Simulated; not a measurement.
### Te2Pb (model cell, started as rutile): from the cell to its phonons

It takes space group P4_2/mnm (No. 136, tetragonal). The conventional cell has a = 6.284 Å, b = 6.284 Å, c = 5.731 Å, α = 90.00°, β = 90.00°, γ = 90.00°. Nearest to Pb lie 6 Te at 3.01 to 3.20 Å. Nearest to Te lie 1 Te at 2.86 Å and 3 Pb at 3.01 to 3.20 Å. Farther neighbours and most contacts between anions are not listed.

```xyz
6
Lattice="6.2837 0.0000 0.0000 0.0000 6.2837 0.0000 0.0000 0.0000 5.7309" Properties=species:S:1:pos:R:3 pbc="T T T"
Pb    0.0000    0.0000    0.0000
Pb    3.1419    3.1419    2.8655
Te    2.1309    2.1309    0.0000
Te    4.1528    4.1528    0.0000
Te    5.2728    1.0109    2.8655
Te    1.0109    5.2728    2.8655
```

```
method                                                  : DFT PBEsol, scalar-relativistic, plane waves, PAW
program                                                 : unnamed code
settings of one run                                     : cutoff 420 eV, 6×6×8 k-mesh, Methfessel-Paxton occupations, smearing width 0.2 eV
cost                                                    : 3 runs, 3.5 min in all on 8 threads of Arm Neoverse V2, shared host (the runs of this entry)
notes                                                   : The structure was built from a prototype and need not be the compound’s stable phase. With no gap, or one that is small against the smearing, the frequencies hang on the k mesh and the smearing, most of all near Kohn anomalies. Spin-orbit coupling is left out, which can matter for the heavy elements here. The starting cell was built on a prototype and not taken from a measurement, so the phase need not exist. These are harmonic frequencies at zero temperature: anharmonic shifts, linewidths and thermal expansion are left out.
space group after relaxation (within 0.01 Å)            : P4_2/mnm
volume per atom                                         : 37.7 Å³
electronic character                                    : no gap on this mesh
highest optical mode at the zone centre (no LO-TO term) : 149 cm⁻¹
lowest optical zone-centre mode                         : -62.5 cm⁻¹
imaginary modes at Γ (the only wavevector solved)       : yes
```

A zone-centre mode is imaginary (62.5i cm⁻¹), so this structure is not a minimum of the energy. The optical modes at Γ span -62 to 149 cm⁻¹ (negative means imaginary).

[Logs are printed without paths, hosts, clocks, repeated set-up lines and the standing remarks that a program may print on its own settings, such as how far it seeks lower states.]

[Hosts, paths, dates, database ids (printed as entryN), source tags and the programs' standing remarks are cut or masked in the printed files.]
